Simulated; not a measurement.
# The F-CC-F chair bilayer (AA) between two gates

How do the bands of the F-CC-F chair bilayer (AA) follow a displacement field between two gates?

Main program and level: unnamed code; plane-wave DFT, PBE-D3(BJ), built-in PAW, in the first sound run; inputs show where later runs differ.

### Step 1. The structure

The cell holds 8 atoms: 4 F and 4 C. Cell: a = 2.508 Å, b = 2.508 Å, c = 49.033 Å, α = 90.0°, β = 90.0°, γ = 120.0°. Regions: layer 1: F-CC-F chair, 4 atoms (2 F and 2 C); layer 2: F-CC-F chair, 4 atoms (2 F and 2 C). Vacuum lies along c.

### Step 2. Relaxing the slab

The starting cell is a guess, so the in-plane lattice and the atoms are relaxed first, with the slab cut off from its images along the normal.

Contents of input.yaml:

```yaml
crystal:
  lattice:
    - [2.508, 0.0, 0.0]
    - [-1.254, 2.1719917127, 0.0]
    - [0.0, 0.0, 49.0333333347]
  atoms:
    - { symbol: F, position: [0.6666666667, 0.3333333333, 0.407885792] }
    - { symbol: C, position: [0.6666666667, 0.3333333333, 0.4350101972] }
    - { symbol: C, position: [0.3333333333, 0.6666666667, 0.4453433039] }
    - { symbol: F, position: [0.3333333333, 0.6666666667, 0.4724677091] }
    - { symbol: F, position: [0.6666666667, 0.3333333333, 0.5275322909] }
    - { symbol: C, position: [0.6666666667, 0.3333333333, 0.5546566961] }
    - { symbol: C, position: [0.3333333333, 0.6666666667, 0.5649898028] }
    - { symbol: F, position: [0.3333333333, 0.6666666667, 0.592114208] }
  periodic: [true, true, false]
kpoints:
  mp_grid: { grid: [18, 18, 1] }
hamiltonian:
  xc: pbe
  dispersion: d3bj
scf:
  occupations: { method: fermi_dirac, width: 0.05 }
  convergence: { dr2_threshold: 1.0e-09 }
relax:
  f_tol: 0.004
  max_steps: 90
  cell: {}
output:
  write_potential: true
  write_density: true
  volumetric_format: npy
```

Run with:

```console
$ dft run input.yaml --threads 4 --pin off --max-ram 8192MiB --backend cpu --events-out ev --progress --plain --runs-dir out
```

Numbers of over 12 decimals in the logs are rounded to 6 here.

Log:

```text
Warning: relax.cell: scf.convergence.dr2_threshold = 1e-9 eV is looser than the 2.20831122508e-10 eV advised for a relaxation that steers and ends on the stress (1e-10 eV for each atom of the cell: 8, times the square of relax.cell.stress_2d_tol = 0.05 N/m over 19.0 Å (the atoms' height at the walk's start and 5 Å past either face), 2.627e-2 GPa, over a crystal's default 0.05). What an SCF threshold leaves in a stress goes as its square root, and in the free energy as the threshold itself, and one threshold admits the most on a small cell: [figures from the program's tests cut] Set scf.convergence.dr2_threshold to 2.20831122508e-10 eV or tighter. [rest of the remark cut]
Engine: dft, x86_64-unknown-linux-gnu
Pseudopotentials: kind: paw
Pseudopotential: F, paw, valence charge 7, recommended cutoff 420 eV (normal), F.paw
Pseudopotential: C, paw, valence charge 4, recommended cutoff 420 eV (normal), C.paw
Functional definition: PBE
  parameter kappa = 0.804
  parameter beta = 0.066725
  exchange = pbe_x(kappa = kappa, mu = beta*pi^2/3)
  correlation = pbe_c(beta = beta)
Crystal: 8 atoms, lattice volume = 267.102 Å³
Basis set: ecut = 420 eV, 5233 PW (Γ), exchange–correlation on 36×36×720 points (8 copies of the dense FFT grid, shifted against one another)
Bands: 30, of which v1, the nominal top of the filled ones, is band 22 counted from 1 (21 counted from 0)
Symmetry: 12 space group operations
Space group: P-3m1 (ITA 164), of the structure as read, at distance tolerance 6.4e-5 Å
k-points: 37 of 324
Non-local potential: F, projectors of the file, l = 0: 2, l = 1: 2, l = 2: 1
Non-local potential: C, projectors of the file, l = 0: 2, l = 1: 2, l = 2: 1
PAW form: soft (Blöchl's): semilocal exchange-correlation on the pseudo side does not see the compensation charge
PAW one-centre angular grid: F, 110 points (default); XC on 64 Gauss nodes
PAW one-centre angular grid: C, 110 points (default); XC on 64 Gauss nodes
Initial density: superposition of atomic densities (neutral atoms: chi_scale 0, normalization atom), corrected by the library's trained network
Initial wavefunctions: pseudopotential atomic-orbital guess
Functional: x = pbe(κ = 0.804, μ = 0.219515), c = pbe(β = 0.066725)
SCF iter   1: F=—  HF=-4232.880033 eV  |F-HF|=—  |Δ(HF+E_count)|=         —  Δρ=4.64e-3  dr2=2.27e-2  ethr=1.77e-3  ⟨swp⟩=12.8  Hψ=8721  notcnv=0  defer=37
preconditioner: auto → Resta (q_TF=auto, 2.020 Å⁻¹)  ε∞=1.6  [insulator: Δε(μ)=3.167 eV  Ē_g=19.320 eV  σ=0.050 eV  W_gap=1.00  n_scr=30 (ndim 8)  ℏωp=15.1 eV  f_vac=0.760  D(μ)=0.00/eV (n_scr^D=0)  ε∞_Penn≈1.6  vacuum switching on, ρ_ref=2.7e-2 e/Å³]
SCF iter   2: F=—  HF=-4232.878168 eV  |F-HF|=—  |Δ(HF+E_count)|=   1.86e-3  Δρ=2.20e-3  dr2=5.09e-3  ethr=5.15e-5  ⟨swp⟩=4.3  Hψ=3098  notcnv=0  defer=111
SCF iter   3: F=—  HF=-4232.878688 eV  |F-HF|=—  |Δ(HF+E_count)|=   5.19e-4  Δρ=8.22e-4  dr2=1.10e-3  ethr=1.16e-5  ⟨swp⟩=2.9  Hψ=2201  notcnv=0  defer=110
SCF iter   4: F=—  HF=-4232.879097 eV  |F-HF|=—  |Δ(HF+E_count)|=   4.09e-4  Δρ=9.05e-5  dr2=1.20e-5  ethr=2.50e-6  ⟨swp⟩=4.2  Hψ=2569  notcnv=0  defer=110
SCF iter   5: F=—  HF=-4232.879130 eV  |F-HF|=—  |Δ(HF+E_count)|=   3.26e-5  Δρ=5.71e-5  dr2=9.34e-6  ethr=2.73e-8  ⟨swp⟩=3.6  Hψ=2821  notcnv=0  defer=116
SCF iter   6: F=—  HF=-4232.879134 eV  |F-HF|=—  |Δ(HF+E_count)|=   4.06e-6  Δρ=1.66e-5  dr2=5.57e-7  ethr=2.12e-8  ⟨swp⟩=2.3  Hψ=1624  notcnv=0  defer=116
SCF iter   7: F=—  HF=-4232.879075 eV  |F-HF|=—  |Δ(HF+E_count)|=   5.93e-5  Δρ=5.52e-6  dr2=3.78e-8  ethr=1.27e-9  ⟨swp⟩=3.6  Hψ=2271  notcnv=0  defer=116
SCF iter   8: F=—  HF=-4232.879075 eV  |F-HF|=—  |Δ(HF+E_count)|=   1.01e-7  Δρ=1.35e-6  dr2=4.11e-9  ethr=8.58e-11  ⟨swp⟩=3.1  Hψ=2235  notcnv=0  defer=116
SCF iter   9: F=-4232.879075 eV  HF=-4232.879075 eV  |F-HF|=4.00e-11  |Δ(HF+E_count)|=  9.23e-10  Δρ=4.76e-7  dr2=2.61e-10  ethr=2.27e-12  ⟨swp⟩=11.2  Hψ=8463  notcnv=0
SCF 1 converged in 9 iterations: F = -4232.879075 eV  dr2 = 2.61e-10
  greatest PAW one-centre occupation: 0.935 electrons in one spin orbital (limit 2), on the F atom at site 4 (counted from 0), in its partial waves of l = 0
relax step   1: F+E_penalty+E_count = -4232.87907474 eV  Δ(F+E_penalty+E_count) = +0.000e0 eV  max|allowed force component| = 1.755e0 eV/Å  Δτ_max = 0.0000 Å  P = +22.242 N/m  Ω = 267.102 Å³  fix = [c, alpha, beta]  reactions: c +0.000 N/m  (9 SCF iters, accepted)
Crystal: 8 atoms, lattice volume = 279.014 Å³
Basis set: ecut = 420 eV, 5593 PW (Γ), exchange–correlation on 36×36×720 points (8 copies of the dense FFT grid, shifted against one another)
Initial density: handed on by an earlier stage of this run
Initial wavefunctions: those handed on with the density
iter 1 solved again at ethr=1.89e-4 eV; its pass at ethr=3.10e-3 eV (dr2=8.32e-2 eV) is discarded
SCF iter   1: F=—  HF=-4233.192654 eV  |F-HF|=—  |Δ(HF+E_count)|=         —  Δρ=6.70e-3  dr2=8.41e-2  ethr=1.89e-4  ⟨swp⟩=3.9  Hψ=7816  notcnv=0  defer=10
preconditioner: auto → Resta (q_TF=auto, 2.005 Å⁻¹)  ε∞=1.6  [insulator: Δε(μ)=3.067 eV  Ē_g=18.832 eV  σ=0.050 eV  W_gap=1.00  n_scr=30 (ndim 8)  ℏωp=14.7 eV  f_vac=0.762  D(μ)=0.00/eV (n_scr^D=0)  ε∞_Penn≈1.6  vacuum switching on, ρ_ref=2.6e-2 e/Å³]
SCF iter   2: F=—  HF=-4233.169425 eV  |F-HF|=—  |Δ(HF+E_count)|=   2.32e-2  Δρ=2.91e-3  dr2=9.35e-3  ethr=1.89e-4  ⟨swp⟩=4.6  Hψ=2312  notcnv=0  defer=14
SCF iter   3: F=—  HF=-4233.169166 eV  |F-HF|=—  |Δ(HF+E_count)|=   2.59e-4  Δρ=1.16e-3  dr2=1.71e-3  ethr=2.13e-5  ⟨swp⟩=2.8  Hψ=2607  notcnv=0  defer=19
SCF iter   4: F=—  HF=-4233.168949 eV  |F-HF|=—  |Δ(HF+E_count)|=   2.17e-4  Δρ=3.55e-4  dr2=1.52e-4  ethr=3.88e-6  ⟨swp⟩=3.1  Hψ=2205  notcnv=0  defer=21
SCF iter   5: F=—  HF=-4233.169012 eV  |F-HF|=—  |Δ(HF+E_count)|=   6.26e-5  Δρ=9.06e-5  dr2=1.99e-5  ethr=3.45e-7  ⟨swp⟩=3.1  Hψ=2362  notcnv=0  defer=22
SCF iter   6: F=—  HF=-4233.169036 eV  |F-HF|=—  |Δ(HF+E_count)|=   2.41e-5  Δρ=3.62e-5  dr2=3.29e-6  ethr=4.53e-8  ⟨swp⟩=3.2  Hψ=2170  notcnv=0  defer=22
SCF iter   7: F=—  HF=-4233.168976 eV  |F-HF|=—  |Δ(HF+E_count)|=   6.02e-5  Δρ=1.03e-5  dr2=1.61e-7  ethr=7.47e-9  ⟨swp⟩=2.9  Hψ=2025  notcnv=0  defer=22
SCF iter   8: F=—  HF=-4233.168976 eV  |F-HF|=—  |Δ(HF+E_count)|=   1.63e-7  Δρ=3.59e-6  dr2=1.34e-8  ethr=3.66e-10  ⟨swp⟩=3.1  Hψ=2351  notcnv=0  defer=23
SCF iter   9: F=-4233.168976 eV  HF=-4233.168976 eV  |F-HF|=2.15e-10  |Δ(HF+E_count)|=   1.67e-8  Δρ=5.30e-7  dr2=3.47e-10  ethr=2.27e-12  ⟨swp⟩=9.4  Hψ=9449  notcnv=0
SCF 2 converged in 9 iterations: F = -4233.168976 eV  dr2 = 3.47e-10
[...]
relax step   6: F+E_penalty+E_count = -4233.21339991 eV  Δ(F+E_penalty+E_count) = -1.124e-4 eV  max|allowed force component| = 3.261e-3 eV/Å  Δτ_max = 0.0003 Å  P = +0.011 N/m  Ω = 284.555 Å³  energy of the carried Pulay correction = -3.331e-2 eV  fix = [c, alpha, beta]  reactions: c +0.000 N/m  (6 SCF iters, accepted)
relax step   7: F+E_penalty+E_count = -4233.26614437 eV  Δ(F+E_penalty+E_count) = -5.274e-2 eV  max|allowed force component| = 9.237e-3 eV/Å  Δτ_max = 0.0000 Å  P = +1.913 N/m  Ω = 284.555 Å³  fix = [c, alpha, beta]  reactions: c +0.000 N/m  stress off target by 1.91e0 N/m on what of the cell is left free  SCF on the basis re-selected at this cell (its energy is not comparable with the rows above)  (7 SCF iters)
relax step   8: F+E_penalty+E_count = -4233.26521229 eV  Δ(F+E_penalty+E_count) = +9.321e-4 eV  max|allowed force component| = 4.287e-4 eV/Å  Δτ_max = 0.0013 Å  P = +0.226 N/m  Ω = 286.290 Å³  energy of the carried Pulay correction = -3.285e-3 eV  fix = [c, alpha, beta]  reactions: c +0.000 N/m  (8 SCF iters, accepted)
relax step   9: F+E_penalty+E_count = -4233.26479107 eV  Δ(F+E_penalty+E_count) = +4.212e-4 eV  max|allowed force component| = 1.077e-4 eV/Å  Δτ_max = 0.0005 Å  P = +0.003 N/m  Ω = 286.524 Å³  energy of the carried Pulay correction = -3.741e-3 eV  fix = [c, alpha, beta]  reactions: c +0.000 N/m  (7 SCF iters, accepted)
relax step  10: F+E_penalty+E_count = -4233.26867749 eV  Δ(F+E_penalty+E_count) = -3.886e-3 eV  max|allowed force component| = 5.586e-4 eV/Å  Δτ_max = 0.0000 Å  P = +0.056 N/m  Ω = 286.524 Å³  fix = [c, alpha, beta]  reactions: c +0.000 N/m  stress off target by 5.61e-2 N/m on what of the cell is left free  SCF on the basis re-selected at this cell (its energy is not comparable with the rows above)  (5 SCF iters)
relax step  11: F+E_penalty+E_count = -4233.26857220 eV  Δ(F+E_penalty+E_count) = +1.053e-4 eV  max|allowed force component| = 3.618e-5 eV/Å  Δτ_max = 0.0002 Å  P = +0.000 N/m  Ω = 286.583 Å³  energy of the carried Pulay correction = -1.074e-4 eV  fix = [c, alpha, beta]  reactions: c +0.000 N/m  (6 SCF iters, accepted)
iter 1 solved again at ethr=1.72e-7 eV; its pass at ethr=3.10e-3 eV (dr2=7.57e-5 eV) is discarded
SCF iter   1: F=—  HF=-4233.268638 eV  |F-HF|=—  |Δ(HF+E_count)|=         —  Δρ=1.96e-6  dr2=1.96e-9  ethr=1.72e-7  ⟨swp⟩=5.8  Hψ=13228  notcnv=0
eigensolver tolerance schedule: the retry pair's looser diagonalisation over-reported the residual by 38632.90 of it (diagonalisation noise at an unbounded share of the residual, at the tolerance the schedule requests for it); recorded, not acted on — ethr = c·dr2/N_el stays at c = 1.0e-1
preconditioner: auto → Resta (q_TF=auto, 1.996 Å⁻¹)  ε∞=1.6  [insulator: Δε(μ)=3.090 eV  Ē_g=18.420 eV  σ=0.050 eV  W_gap=1.00  n_scr=30 (ndim 8)  ℏωp=14.5 eV  f_vac=0.760  D(μ)=0.00/eV (n_scr^D=0)  ε∞_Penn≈1.6  vacuum switching on, ρ_ref=2.5e-2 e/Å³]
SCF iter   2: F=—  HF=-4233.268679 eV  |F-HF|=—  |Δ(HF+E_count)|=   4.15e-5  Δρ=7.39e-7  dr2=3.68e-10  ethr=2.27e-12  ⟨swp⟩=18.6  Hψ=13543  notcnv=0
SCF iter   3: F=-4233.268679 eV  HF=-4233.268679 eV  |F-HF|=1.80e-10  |Δ(HF+E_count)|=  3.63e-10  Δρ=3.75e-7  dr2=7.93e-11  ethr=1.00e-12  ⟨swp⟩=7.8  Hψ=7428  notcnv=0
SCF 12 converged in 3 iterations: F = -4233.268679 eV  dr2 = 7.93e-11
relax step  12: F+E_penalty+E_count = -4233.26867936 eV  Δ(F+E_penalty+E_count) = -1.072e-4 eV  max|allowed force component| = 6.711e-5 eV/Å  Δτ_max = 0.0000 Å  P = +0.001 N/m  Ω = 286.583 Å³  fix = [c, alpha, beta]  reactions: c +0.000 N/m  stress off target by 1.30e-3 N/m on what of the cell is left free  SCF on the basis re-selected at this cell (its energy is not comparable with the rows above)  (3 SCF iters)
basis re-selected at this cell: Δ(F+E_penalty+E_count) = -1.072e-4 eV, ΔP = +0.001 N/m vs the last step (what re-selecting the basis moved, of the pressure what is left beyond the Pulay correction that the steps carried, after the strain that the cell walked since its last selection, with what the two solves' SCF thresholds leave and, on support functions, any second-order correction that the steps lacked; it is no m [...]
WARN: The output density's exchange-correlation potential varies sharply where the density is thin. Do not read a vacuum level from v_tot or v_xc, or from such a field of the output density. On a cell that repeats whose density bears no net charge and no dipole along the vacuum's axis use v_es (v_loc + v_h of the components); under efield.dipole_correction with no amplitude use v_es + v_field, which holds any externa [...]
SCF converged after 3 iterations
Free energy (F): -4233.268679 eV
Harris-Foulkes:  -4233.268679 eV  (|F-HF|=1.80e-10)
Internal energy: -4233.268679 eV  (E = F + TS)
E sigma→0 (E₀):  -4233.268679 eV
Fermi energy:    -6.105242 eV
--- Per-component energies (eV) ---
  E_band       = -764.588976
  E_kinetic    = 1183.141642
  E_local      = -257546.565809  (includes V_loc(G=0)·N_el)
  E_nonlocal   = 399.047184
  E_hartree    = 128066.112100
  E_xc         = -508.206666
  E_vxc        = -643.418349  (∫ρ·V_xc dr)
  E_paw        = -1197.472534  (= ΣΔE_a)
  E_vpaw       = -289.025285  (= ΣTr[D̂ρ^β])
  E_aug_tail   = 0.008284  (compensation charges beyond the density's cutoff)
  E_ewald      = 125371.312274
  E_disp       = -0.645155  (pairwise vdW)
  E_smearing   = -0.000000  (= −TS)
  E_closure    = 0.000000  (closes the sum)
  Σ components = -4233.268679   (vs F -4233.268679, Δ=0.00e0)
--- Forces (eV/Å), atoms counted from 1 ---
  atom   1  F      0.00000000    -0.00000000     0.00004241
  atom   2  C      0.00000000     0.00000000    -0.00006711
  atom   3  C      0.00000000    -0.00000000     0.00005888
  atom   4  F      0.00000000     0.00000000    -0.00005983
  atom   5  F      0.00000000    -0.00000000     0.00005983
  atom   6  C     -0.00000000     0.00000000    -0.00005888
  atom   7  C      0.00000000    -0.00000000     0.00006711
  atom   8  F     -0.00000000     0.00000000    -0.00004241
  max |Σ_I F_I| component: 6.94e-17 eV/Å
--- 2D stress c σ (N/m, compression-positive) ---
        0.001299      -0.000000      -0.000000
       -0.000000       0.001299       0.000000
       -0.000000       0.000000       0.000000
  P = ½ c Tr σ = 0.0013 N/m
--- Band table (eV; the first three rows and the last of 37) ---
  k-point 0: bands = [... 18 lower, -7.6989, -7.6989, -7.6929, -7.6929, -4.6029, -4.3317, -0.2935, -0.2935, ... 4 higher]
  k-point 1: bands = [... 18 lower, -7.9193, -7.9124, -7.7769, -7.7698, -4.4246, -4.1515, -0.2774, -0.2699, ... 4 higher]
  k-point 2: bands = [... 18 lower, -8.4587, -8.4520, -7.9771, -7.9678, -4.0075, -3.7408, -0.2264 (-0.2264°), -0.1927 (-0.1927°), ... 4 higher]
  k-point 36: bands = [... 18 lower, -11.3289, -11.3289, -10.7333, -10.6639, 1.2291, 1.2291, 1.2861, 1.2861, ... 4 higher]
  ° read free of the cell's end (the report's vacuum.weakly_bound_levels)
--- Relaxed structure (9 steps of the walk, 9 accepted, 3 SCFs on fresh bases) ---
  F+E_penalty+E_count = -4233.26867936 eV   max|allowed force component| = 6.711e-5 eV/Å   (the final SCF, on the basis selected at the relaxed cell)
  cell:  # Å, volume = 286.5831 Å³
    - [2.597851, 0, 0]
    - [-1.298926, 2.249805, 0]
    - [0, 0, 49.0333333347]
  atoms:
    - { symbol: F, position: [0.666667, 0.333333, 0.406455] }
    - { symbol: C, position: [0.666667, 0.333333, 0.434425] }
    - { symbol: C, position: [0.333333, 0.666667, 0.444462] }
    - { symbol: F, position: [0.333333, 0.666667, 0.472426] }
    - { symbol: F, position: [0.666667, 0.333333, 0.527574] }
    - { symbol: C, position: [0.666667, 0.333333, 0.555538] }
    - { symbol: C, position: [0.333333, 0.666667, 0.565575] }
    - { symbol: F, position: [0.333333, 0.666667, 0.593545] }
```

The job ended after 44 s (4 threads of Intel Xeon Platinum 8488C (Sapphire Rapids), shared host; peak memory 0.84 GiB; 2.8 min of CPU time).

The steps of the relaxation:

| step | energy less that of the first step (eV) | largest force component (eV/Å) | volume (Å³) |
| --- | --- | --- | --- |
| 1 | 0.0000 | 1.7545 | 267.10 |
| 2 | -0.2899 | 0.8312 | 279.01 |
| 3 | -0.3344 | 0.1545 | 283.75 |
| 4 | -0.3335 | 0.0256 | 284.92 |
| 5 | -0.3342 | 0.0101 | 284.61 |
| 6 | -0.3343 | 0.0033 | 284.55 |
| 7* | -0.3871 | 0.0092 | 284.55 |
| 8 | -0.3861 | 0.0004 | 286.29 |
| 9 | -0.3857 | 0.0001 | 286.52 |
| 10* | -0.3896 | 0.0006 | 286.52 |
| 11 | -0.3895 | 0.0000 | 286.58 |
| 12* | -0.3896 | 0.0001 | 286.58 |

Relaxation steps marked * repeat the geometry before them on a plane-wave basis chosen anew for their cell, so energy and pressure can jump there.

Forces are held to the 12 operations that the run works with; a distortion that breaks them can't arise in this run.

| cell as run | before | after | change |
| --- | --- | --- | --- |
| a (Å) | 2.508 | 2.598 | +3.6 % |
| b (Å) | 2.508 | 2.598 | +3.6 % |

The atoms that moved most (Å, along periodic axes as changes of fractional coordinates times the final cell, across vacuum about the mean position):

| atom | dx | dy | dz | length |
| --- | --- | --- | --- | --- |
| F8 | 0.000 | 0.000 | 0.070 | 0.070 |
| F1 | 0.000 | 0.000 | -0.070 | 0.070 |
| C6 | 0.000 | 0.000 | 0.043 | 0.043 |
| C3 | 0.000 | 0.000 | -0.043 | 0.043 |
| C2 | 0.000 | 0.000 | -0.029 | 0.029 |
| C7 | 0.000 | 0.000 | 0.029 | 0.029 |

Final coordinates:

```cif
data_structure
_symmetry_space_group_name_H-M 'P 1'
_symmetry_Int_Tables_number 1
_cell_length_a 2.5979
_cell_length_b 2.5979
_cell_length_c 49.0333
_cell_angle_alpha 90.000
_cell_angle_beta 90.000
_cell_angle_gamma 120.000
_cell_volume 286.58
loop_
_atom_site_label
_atom_site_type_symbol
_atom_site_fract_x
_atom_site_fract_y
_atom_site_fract_z
_atom_site_occupancy
F1 F 0.66667 0.33333 0.40646 1
C2 C 0.66667 0.33333 0.43443 1
C3 C 0.33333 0.66667 0.44446 1
F4 F 0.33333 0.66667 0.47243 1
F5 F 0.66667 0.33333 0.52757 1
C6 C 0.66667 0.33333 0.55554 1
C7 C 0.33333 0.66667 0.56557 1
F8 F 0.33333 0.66667 0.59354 1
```

Numbers from this step:

* gap on the k-mesh: 3.090 eV

The lattice constant a goes from 2.508 to 2.598 Å.

(Continued in part 2 of 3.)

[Logs are printed without paths, hosts, clocks, repeated set-up lines and the standing remarks that a program may print on its own settings, such as how far it seeks lower states.]

[Hosts, paths, dates, database ids (printed as entryN), source tags and the programs' standing remarks are cut or masked in the printed files.]

[Maps of the electrostatic potential energy from the program leave out the sawtooth potential of an applied field or a dipole correction, so their vacuum need not be flat; planar profiles and work functions include it.]
